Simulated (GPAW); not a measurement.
**methylbenzenedithiol between two Al chains: converging a transmission**

Wanted: a convergence study of zero-bias transport through methylbenzenedithiol between two Al chains, with run times.

Method: GPAW LCAO, PAW setups; Landauer transmission from Green's functions with principal layers (ASE), zero bias, in GPAW 26.7.0.

**1. Set-up**

The cell holds 27 atoms: 12 Al, 2 S, 7 C and 6 H. Its edges and angles: a = 15.701 Å, b = 10.542 Å, c = 35.778 Å, α = 90.0°, β = 90.0°, γ = 90.0°. Regions: left lead, 6 atoms (6 Al); channel, 15 atoms (2 S, 7 C and 6 H); right lead, 6 atoms (6 Al). Vacuum lies along a and b. The structure is stacked along c, and the current runs across the ab planes.

**2. Base settings**

All settings start at ordinary values; they are then varied in turn, with meshes following the cell where its length changes.

Contents of run.py:

```python
import json
import numpy as np
from ase import Atoms
from ase.transport.calculators import TransportCalculator
from gpaw import GPAW, FermiDirac
from gpaw.lcao.tools import get_lcao_hamiltonian
from scipy.linalg import eigh

# The junction with lead layers at both ends, along the third cell vector
device = Atoms(
    ['Al', 'Al', 'Al', 'Al', 'Al', 'Al', 'S', 'C', 'H', 'H', 'C', 'C', 'C', 'C', 'H', 'H', 'C', 'C', 'H', 'H', 'S', 'Al', 'Al', 'Al', 'Al', 'Al', 'Al'],
    positions=[
        [7.85029, 5.27114, 1.20000],
        [7.85029, 5.27114, 3.60000],
        [7.85029, 5.27114, 6.00000],
        [7.85029, 5.27114, 8.40000],
        [7.85029, 5.27114, 10.80000],
        [7.85029, 5.27114, 13.20000],
        [9.12310, 4.30323, 14.71099],
        [9.08655, 4.25513, 16.48877],
        [6.92952, 4.21075, 16.63861],
        [11.23056, 4.25456, 16.66906],
        [7.87446, 4.21532, 17.17590],
        [10.28481, 4.23524, 17.20847],
        [7.86193, 4.16961, 18.57231],
        [10.28889, 4.18917, 18.61531],
        [12.45057, 4.19920, 18.63641],
        [6.90339, 4.13085, 19.08536],
        [9.06003, 4.16183, 19.29964],
        [11.60926, 4.16808, 19.33728],
        [11.70955, 3.25000, 19.92503],
        [11.70102, 5.03960, 19.99335],
        [8.95855, 4.09844, 21.08265],
        [7.85029, 5.27114, 22.57815],
        [7.85029, 5.27114, 24.97815],
        [7.85029, 5.27114, 27.37815],
        [7.85029, 5.27114, 29.77815],
        [7.85029, 5.27114, 32.17815],
        [7.85029, 5.27114, 34.57815]],
    cell=[[15.70057, 0.0, 0.0], [0.0, 10.54228, 0.0], [0.0, 0.0, 35.77815]],
    pbc=True)

# One principal layer of the lead: the first 4 atoms of the device
lead = Atoms(
    ['Al', 'Al', 'Al', 'Al'],
    positions=[
        [7.85029, 5.27114, 1.20000],
        [7.85029, 5.27114, 3.60000],
        [7.85029, 5.27114, 6.00000],
        [7.85029, 5.27114, 8.40000]],
    cell=[[15.70057, 0.0, 0.0], [0.0, 10.54228, 0.0], [0.0, 0.0, 9.6]],
    pbc=True)

settings = dict(mode='lcao', basis='dzp', xc='LDA', h=0.2,
                occupations=FermiDirac(0.1), maxiter=250,
                mixer=dict(beta=0.1, nmaxold=8, weight=100.0),
                convergence=dict(density=0.0001))
energies = np.arange(-2, 2 + 1e-9, 0.05)
eta = 0.0001
n1, n2 = 1, 1
# k and -k transmit alike, so half of the mesh across the current serves
mesh = [(i, j) for i in range(n1) for j in range(n2) if (i, j) <= (-i % n1, -j % n2)]
weights = np.array([1 if (i, j) == (-i % n1, -j % n2) else 2 for i, j in mesh]) / (n1 * n2)

# [... helper functions left out ...]
fermi_lead = ground_state(lead, (1, 1, 12), 'lead.txt')
fermi_device = ground_state(device, (1, 1, 2), 'device.txt')
# [... loop over the mesh left out, but for ...]
        # Shift the lead onto the potential of the device's first layer
        shift = ((H[:, 0, 0] - H0[:, 0, 0]) / S0[0, 0]).real.mean()
# [...]
kT = 8.617333e-5 * 200
bias = [0.1, 0.2, 0.5, 1.0, 1.5, 2.0]
# [... integrals and printing left out ...]
```

The run is started by

```sh
OMP_NUM_THREADS=1 OPENBLAS_NUM_THREADS=2 python run.py
```

The program printed:

```text
basis functions: device 303, principal layer 52
Fermi level: lead -3.7953 eV, device -3.5832 eV; lead shifted by -0.0002 eV
largest coupling past the next layer 1.40e-15 eV, largest misfit of the first layer 0.034 eV
  E-E_F (eV)   T (one spin)  channels
    -2.000    3.7911e-02    1.0000
    -1.950    5.0806e-02    1.0000
    -1.900    7.2571e-02    1.0000
    -1.850    1.1429e-01    1.0000
    -1.800    2.1034e-01    1.0000
    -1.750    4.8512e-01    1.0000
    -1.700    9.1583e-01    1.0000
    -1.650    3.9848e-01    1.0000
    -1.600    1.3510e-01    1.0000
    -1.550    5.6581e-02    1.0000
    -1.500    2.7023e-02    1.0000
    -1.450    1.3583e-02    1.0000
    -1.400    6.6382e-03    1.0000
    -1.350    2.7134e-03    1.0000
    -1.300    3.4248e-04    1.0000
    -1.250    2.8570e-10    0.0000
[...]
1.650    1.4392e-01    3.0000
     1.700    1.5805e-01    3.0000
     1.750    1.7451e-01    3.0000
     1.800    1.9377e-01    3.0000
     1.850    2.1642e-01    3.0000
     1.900    2.4323e-01    3.0000
     1.950    2.7515e-01    3.0000
     2.000    3.1338e-01    3.0000
conductance at 200 K: 0.12771 G0 a cell; thermopower -12.09 uV/K
current from the zero-bias T(E) at 0.1 V: 0.98528 uA
current from the zero-bias T(E) at 0.2 V: 1.9469 uA
current from the zero-bias T(E) at 0.5 V: 4.571 uA
current from the zero-bias T(E) at 1.0 V: 7.9513 uA
current from the zero-bias T(E) at 1.5 V: 10.039 uA
current from the zero-bias T(E) at 2.0 V: 11.313 uA
```

The job ended after 3.4 min (2 threads of Intel Xeon Platinum 8375C at 2.90GHz (Ice Lake), shared host; peak memory 2 GiB).

Numbers from this step:

```yaml
conductance: 0.1277 G₀
thermopower: -12.09 μV/K
largest_coupling_past_the_next_principal_layer: 1.40e-15 eV
largest_misfit_of_the_first_principal_layer: 0.03374 eV
shift_that_aligns_the_lead: -2.44e-4 eV
basis_functions_of_the_junction: 303
basis_functions_of_a_principal_layer: 52
transmission_at_the_fermi_level_one_spin: 0.1288
open_channels_of_the_lead_at_the_fermi_level_one_spin: 2
```

One spin. Table of transmission, zone mean by energy, zero at the Fermi level:

```csv
energy (eV),"transmission, zone mean"
-2.000,0.0379
-1.800,0.210
-1.700,0.916
-1.600,0.135
-1.400,0.00664
-1.200,4.7e-11
-1.000,1.9e-12
-0.800,0
-0.600,0
-0.400,2.3e-7
-0.200,0.0491
0.000,0.129
0.200,0.171
0.300,0.177
0.400,0.166
0.600,0.112
0.800,0.0707
1.000,0.0650
1.200,0.0768
1.400,0.0970
1.600,0.132
1.800,0.194
2.000,0.313
```

Crossings of the lead's bands, unfolded to its shortest repeat. Open channels, zone mean against energy, zero at the Fermi level:

```csv
energy (eV),"open channels, zone mean"
-2.00,1
-1.85,1
-1.70,1
-1.60,1
-1.45,1
-1.30,1
-1.15,0
-1.05,0
-0.90,0
-0.75,0
-0.60,0
-0.50,0
-0.35,2
-0.20,2
-0.05,2
0.00,2
0.05,2
0.20,2
0.35,2
0.50,2
0.60,2
0.75,2
0.90,3
1.05,3
1.15,3
1.30,3
1.45,3
1.60,3
1.70,3
1.85,3
2.00,3
```

Not self-consistent under bias; the bias window is split evenly. The current through one cell, from the zero-bias transmission by bias:

```csv
bias (V),"current through one cell, from the zero-bias transmission (μA)"
0.100,0.985
0.200,1.95
0.500,4.57
1.000,7.95
1.500,10.0
2.000,11.3
```

Couplings past the next layer reach 1.4e-15 eV, small enough to drop; the matrix elements of the cell's first layer differ from the bulk lead's by up to 0.034 eV. That layer keeps its own values in the calculation, and only beyond it is the lead taken as perfect. The Fermi levels of lead and junction count from different zeros of potential, one for each periodic cell; with both set to zero, the small remaining shift is what aligns them. By hand: G = 0.1277 × 77.48 μS = 9.89 μS, a resistance of 101 kΩ; at 0.1 V a linear junction would pass 0.989 μA, and the integral over the bias window gives 0.985 μA. Mott's formula, S = -(π²/3)(k_B²T/e) d ln T/dE, has the prefactor 4.89 μV/K·eV at 200 K; T = 0.1114 at -0.05 eV and 0.1428 at 0.05 eV give a slope of 2.48 per eV and S = -12.1 μV/K, beside -12.1 μV/K from the thermal integral, which interpolates the same grid.

**3. K-points along the junction cell: kz = 1**

The junction cell repeats along the current in the SCF; more points there keep its states from feeling the period.

run.py, as its differences from that of step 2:

```diff
@@ -66,3 +66,3 @@
 fermi_lead = ground_state(lead, (1, 1, 12), 'lead.txt')
-fermi_device = ground_state(device, (1, 1, 2), 'device.txt')
+fermi_device = ground_state(device, (1, 1, 1), 'device.txt')
 # [... loop over the mesh left out, but for ...]
```

The program printed:

```text
basis functions: device 303, principal layer 52
Fermi level: lead -3.7953 eV, device -3.5817 eV; lead shifted by -0.0029 eV
largest coupling past the next layer 1.16e-15 eV, largest misfit of the first layer 0.035 eV
  E-E_F (eV)   T (one spin)  channels
    -2.000    3.9074e-02    1.0000
    -1.950    5.2646e-02    1.0000
    -1.900    7.5776e-02    1.0000
    -1.850    1.2072e-01    1.0000
    -1.800    2.2615e-01    1.0000
    -1.750    5.3001e-01    1.0000
    -1.700    9.0214e-01    1.0000
    -1.650    3.6138e-01    1.0000
    -1.600    1.2531e-01    1.0000
    -1.550    5.3436e-02    1.0000
    -1.500    2.5778e-02    1.0000
    -1.450    1.3013e-02    1.0000
    -1.400    6.3481e-03    1.0000
    -1.350    2.5515e-03    1.0000
    -1.300    2.4360e-04    1.0000
    -1.250    2.5063e-10    0.0000
[...]
1.650    1.4506e-01    3.0000
     1.700    1.5941e-01    3.0000
     1.750    1.7613e-01    3.0000
     1.800    1.9572e-01    3.0000
     1.850    2.1878e-01    3.0000
     1.900    2.4609e-01    3.0000
     1.950    2.7862e-01    3.0000
     2.000    3.1759e-01    3.0000
conductance at 200 K: 0.13027 G0 a cell; thermopower -11.91 uV/K
current from the zero-bias T(E) at 0.1 V: 1.0049 uA
current from the zero-bias T(E) at 0.2 V: 1.9846 uA
current from the zero-bias T(E) at 0.5 V: 4.6408 uA
current from the zero-bias T(E) at 1.0 V: 8.0161 uA
current from the zero-bias T(E) at 1.5 V: 10.083 uA
current from the zero-bias T(E) at 2.0 V: 11.357 uA
```

Elapsed: 2.5 min, on 2 threads; peak memory 2 GiB.

This step gave:

```
conductance                                    : 0.1303 G₀
thermopower                                    : -11.91 μV/K
largest coupling past the next principal layer : 1.16e-15 eV
largest misfit of the first principal layer    : 0.03489 eV
shift that aligns the lead                     : -0.002937 eV
transmission at the Fermi level (one spin)     : 0.1314
```

One spin. Transmission, zone mean against energy, zero at the Fermi level:

```csv
energy (eV),"transmission, zone mean"
-2.000,0.0391
-1.800,0.226
-1.700,0.902
-1.600,0.125
-1.400,0.00635
-1.200,4.4e-11
-1.000,1.8e-12
-0.800,0
-0.600,0
-0.400,5.8e-4
-0.200,0.0499
0.000,0.131
0.200,0.172
0.300,0.177
0.400,0.164
0.600,0.111
0.800,0.0702
1.000,0.0653
1.200,0.0772
1.400,0.0976
1.600,0.133
1.800,0.196
2.000,0.318
```

Crossings of the lead's bands, unfolded to its shortest repeat. Table of open channels, zone mean by energy, zero at the Fermi level:

```csv
energy (eV),"open channels, zone mean"
-2.000,1
-1.800,1
-1.600,1
-1.400,1
-1.200,0
-1.000,0
-0.800,0
-0.600,0
-0.400,2
-0.200,2
0.000,2
0.200,2
0.400,2
0.600,2
0.800,2
1.000,3
1.200,3
1.400,3
1.600,3
1.800,3
2.000,3
```

Not self-consistent under bias; the bias window is split evenly. Current through one cell, from the zero-bias transmission against bias:

```csv
bias (V),"current through one cell, from the zero-bias transmission (μA)"
0.100,1.00
0.200,1.98
0.500,4.64
1.000,8.02
1.500,10.1
2.000,11.4
```

The conductance, 0.130 G₀, lies 2.0 % above that of the base run.

**4. K-points along the junction cell: kz = 6**

run.py, as its differences from that of step 3:

```diff
@@ -66,3 +66,3 @@
 fermi_lead = ground_state(lead, (1, 1, 12), 'lead.txt')
-fermi_device = ground_state(device, (1, 1, 1), 'device.txt')
+fermi_device = ground_state(device, (1, 1, 6), 'device.txt')
 # [... loop over the mesh left out, but for ...]
```

The program printed:

```text
basis functions: device 303, principal layer 52
Fermi level: lead -3.7953 eV, device -3.5832 eV; lead shifted by -0.0003 eV
largest coupling past the next layer 1.59e-15 eV, largest misfit of the first layer 0.034 eV
  E-E_F (eV)   T (one spin)  channels
    -2.000    3.7914e-02    1.0000
    -1.950    5.0811e-02    1.0000
    -1.900    7.2578e-02    1.0000
    -1.850    1.1431e-01    1.0000
    -1.800    2.1037e-01    1.0000
    -1.750    4.8519e-01    1.0000
    -1.700    9.1582e-01    1.0000
    -1.650    3.9842e-01    1.0000
    -1.600    1.3509e-01    1.0000
    -1.550    5.6576e-02    1.0000
    -1.500    2.7021e-02    1.0000
    -1.450    1.3582e-02    1.0000
    -1.400    6.6376e-03    1.0000
    -1.350    2.7129e-03    1.0000
    -1.300    3.4203e-04    1.0000
    -1.250    2.8554e-10    0.0000
[...]
1.650    1.4392e-01    3.0000
     1.700    1.5806e-01    3.0000
     1.750    1.7451e-01    3.0000
     1.800    1.9377e-01    3.0000
     1.850    2.1643e-01    3.0000
     1.900    2.4324e-01    3.0000
     1.950    2.7516e-01    3.0000
     2.000    3.1339e-01    3.0000
conductance at 200 K: 0.12772 G0 a cell; thermopower -12.09 uV/K
current from the zero-bias T(E) at 0.1 V: 0.98534 uA
current from the zero-bias T(E) at 0.2 V: 1.9471 uA
current from the zero-bias T(E) at 0.5 V: 4.5713 uA
current from the zero-bias T(E) at 1.0 V: 7.9517 uA
current from the zero-bias T(E) at 1.5 V: 10.04 uA
current from the zero-bias T(E) at 2.0 V: 11.313 uA
```

The job ended after 4 min (2 threads; peak memory 2 GiB).

Numbers from this step:

* conductance: 0.1277 G₀
* thermopower: -12.09 μV/K
* largest coupling past the next principal layer: 1.59e-15 eV
* largest misfit of the first principal layer: 0.03374 eV
* shift that aligns the lead: -2.57e-4 eV
* transmission at the Fermi level (one spin): 0.1288

One spin. The transmission, zone mean by energy, zero at the Fermi level:

```csv
energy (eV),"transmission, zone mean"
-2.000,0.0379
-1.800,0.210
-1.700,0.916
-1.600,0.135
-1.400,0.00664
-1.200,4.7e-11
-1.000,1.9e-12
-0.800,0
-0.600,0
-0.400,2.4e-7
-0.200,0.0491
0.000,0.129
0.200,0.171
0.300,0.177
0.400,0.166
0.600,0.112
0.800,0.0707
1.000,0.0650
1.200,0.0768
1.400,0.0970
1.600,0.132
1.800,0.194
2.000,0.313
```

Crossings of the lead's bands, unfolded to its shortest repeat. Open channels, zone mean against energy, zero at the Fermi level:

(Unchanged from step 2.)

Not self-consistent under bias; the bias window is split evenly. The current through one cell, from the zero-bias transmission by bias:

```csv
bias (V),"current through one cell, from the zero-bias transmission (μA)"
0.100,0.985
0.200,1.95
0.500,4.57
1.000,7.95
1.500,10.0
2.000,11.3
```

The conductance equals that of the base run to 0.2 %.

**5. Convergence in the k-points along the junction cell**

The runs and the base run on one axis.

This step: convergence of the conductance (GPAW 26.7.0).

Table of conductance by k-points along the junction cell:

```csv
k-points along the junction cell,conductance (G₀)
1.00,0.130
2.00,0.128
6.00,0.128
```

**6. Varying the smearing: width = 0.01**

Smearing helps the SCF of a metal converge, but it blurs occupations at band edges near the Fermi level.

This step: GPAW LCAO, PAW setups; Landauer transmission from Green's functions with principal layers (ASE), zero bias (GPAW 26.7.0).

run.py, as its differences from that of step 4:

```diff
@@ -54,3 +54,3 @@
 settings = dict(mode='lcao', basis='dzp', xc='LDA', h=0.2,
-                occupations=FermiDirac(0.1), maxiter=250,
+                occupations=FermiDirac(0.01), maxiter=250,
                 mixer=dict(beta=0.1, nmaxold=8, weight=100.0),
@@ -66,3 +66,3 @@
 fermi_lead = ground_state(lead, (1, 1, 12), 'lead.txt')
-fermi_device = ground_state(device, (1, 1, 6), 'device.txt')
+fermi_device = ground_state(device, (1, 1, 2), 'device.txt')
 # [... loop over the mesh left out, but for ...]
```

The program printed:

```text
basis functions: device 303, principal layer 52
Fermi level: lead -3.8209 eV, device -3.6152 eV; lead shifted by 0.0376 eV
largest coupling past the next layer 1.20e-15 eV, largest misfit of the first layer 0.068 eV
  E-E_F (eV)   T (one spin)  channels
    -2.000    4.1611e-02    1.0000
    -1.950    5.5642e-02    1.0000
    -1.900    7.9353e-02    1.0000
    -1.850    1.2506e-01    1.0000
    -1.800    2.3129e-01    1.0000
    -1.750    5.3334e-01    1.0000
    -1.700    9.0549e-01    1.0000
    -1.650    3.6964e-01    1.0000
    -1.600    1.2905e-01    1.0000
    -1.550    5.5708e-02    1.0000
    -1.500    2.7599e-02    1.0000
    -1.450    1.4694e-02    1.0000
    -1.400    7.9964e-03    1.0000
    -1.350    4.2070e-03    1.0000
    -1.300    1.9206e-03    1.0000
    -1.250    4.6868e-04    1.0000
[...]
1.650    1.4442e-01    3.0000
     1.700    1.5921e-01    3.0000
     1.750    1.7651e-01    3.0000
     1.800    1.9677e-01    3.0000
     1.850    2.2055e-01    3.0000
     1.900    2.4855e-01    3.0000
     1.950    2.8165e-01    3.0000
     2.000    3.2093e-01    3.0000
conductance at 200 K: 0.17634 G0 a cell; thermopower -4.357 uV/K
current from the zero-bias T(E) at 0.1 V: 1.3425 uA
current from the zero-bias T(E) at 0.2 V: 2.5504 uA
current from the zero-bias T(E) at 0.5 V: 5.0881 uA
current from the zero-bias T(E) at 1.0 V: 8.1209 uA
current from the zero-bias T(E) at 1.5 V: 10.193 uA
current from the zero-bias T(E) at 2.0 V: 11.565 uA
```

Wall time 3.4 min (2 threads); peak memory 2 GiB.

Numbers from this step:

```yaml
conductance: 0.1763 G₀
thermopower: -4.357 μV/K
largest_coupling_past_the_next_principal_layer: 1.20e-15 eV
largest_misfit_of_the_first_principal_layer: 0.06838 eV
shift_that_aligns_the_lead: 0.03756 eV
transmission_at_the_fermi_level_one_spin: 0.1814
```

One spin. The transmission, zone mean by energy, zero at the Fermi level:

```csv
energy (eV),"transmission, zone mean"
-2.00,0.0416
-1.85,0.125
-1.70,0.905
-1.60,0.129
-1.45,0.0147
-1.30,0.00192
-1.15,4.7e-11
-1.05,6.1e-12
-0.90,1.2e-12
-0.75,0
-0.60,0
-0.50,0
-0.35,1.1e-8
-0.20,0.0300
-0.05,0.167
0.00,0.181
0.05,0.178
0.20,0.161
0.35,0.159
0.50,0.134
0.60,0.110
0.75,0.0856
0.90,0.0608
1.05,0.0681
1.15,0.0739
1.30,0.0856
1.45,0.104
1.60,0.132
1.70,0.159
1.85,0.221
2.00,0.321
```

Crossings of the lead's bands, unfolded to its shortest repeat. Table of open channels, zone mean by energy, zero at the Fermi level:

energy (eV), open channels, zone mean and a bar:
```
   -2.000       1.00 ##########
   -1.800       1.00 ##########
   -1.600       1.00 ##########
   -1.400       1.00 ##########
   -1.200       0.00 
   -1.000       0.00 
   -0.800       0.00 
   -0.600       0.00 
   -0.400       0.00 
   -0.200       2.00 ####################
    0.000       2.00 ####################
    0.200       2.00 ####################
    0.400       2.00 ####################
    0.600       2.00 ####################
    0.800       2.00 ####################
    1.000       3.00 ##############################
    1.200       3.00 ##############################
    1.400       3.00 ##############################
    1.600       3.00 ##############################
    1.800       3.00 ##############################
    2.000       3.00 ##############################
```

Not self-consistent under bias; the bias window is split evenly. Table of current through one cell, from the zero-bias transmission by bias:

```csv
bias (V),"current through one cell, from the zero-bias transmission (μA)"
0.100,1.34
0.200,2.55
0.500,5.09
1.000,8.12
1.500,10.2
2.000,11.6
```

The conductance, 0.176 G₀, lies 38 % above that of the base run.

(Continued in part 2 of 3.)

[Logs are printed without paths, hosts, clocks, repeated set-up lines and the standing remarks that a program may print on its own settings, such as how far it seeks lower states.]

[Hosts, paths, dates, database ids (printed as entryN), source tags and the programs' standing remarks are cut or masked in the printed files.]
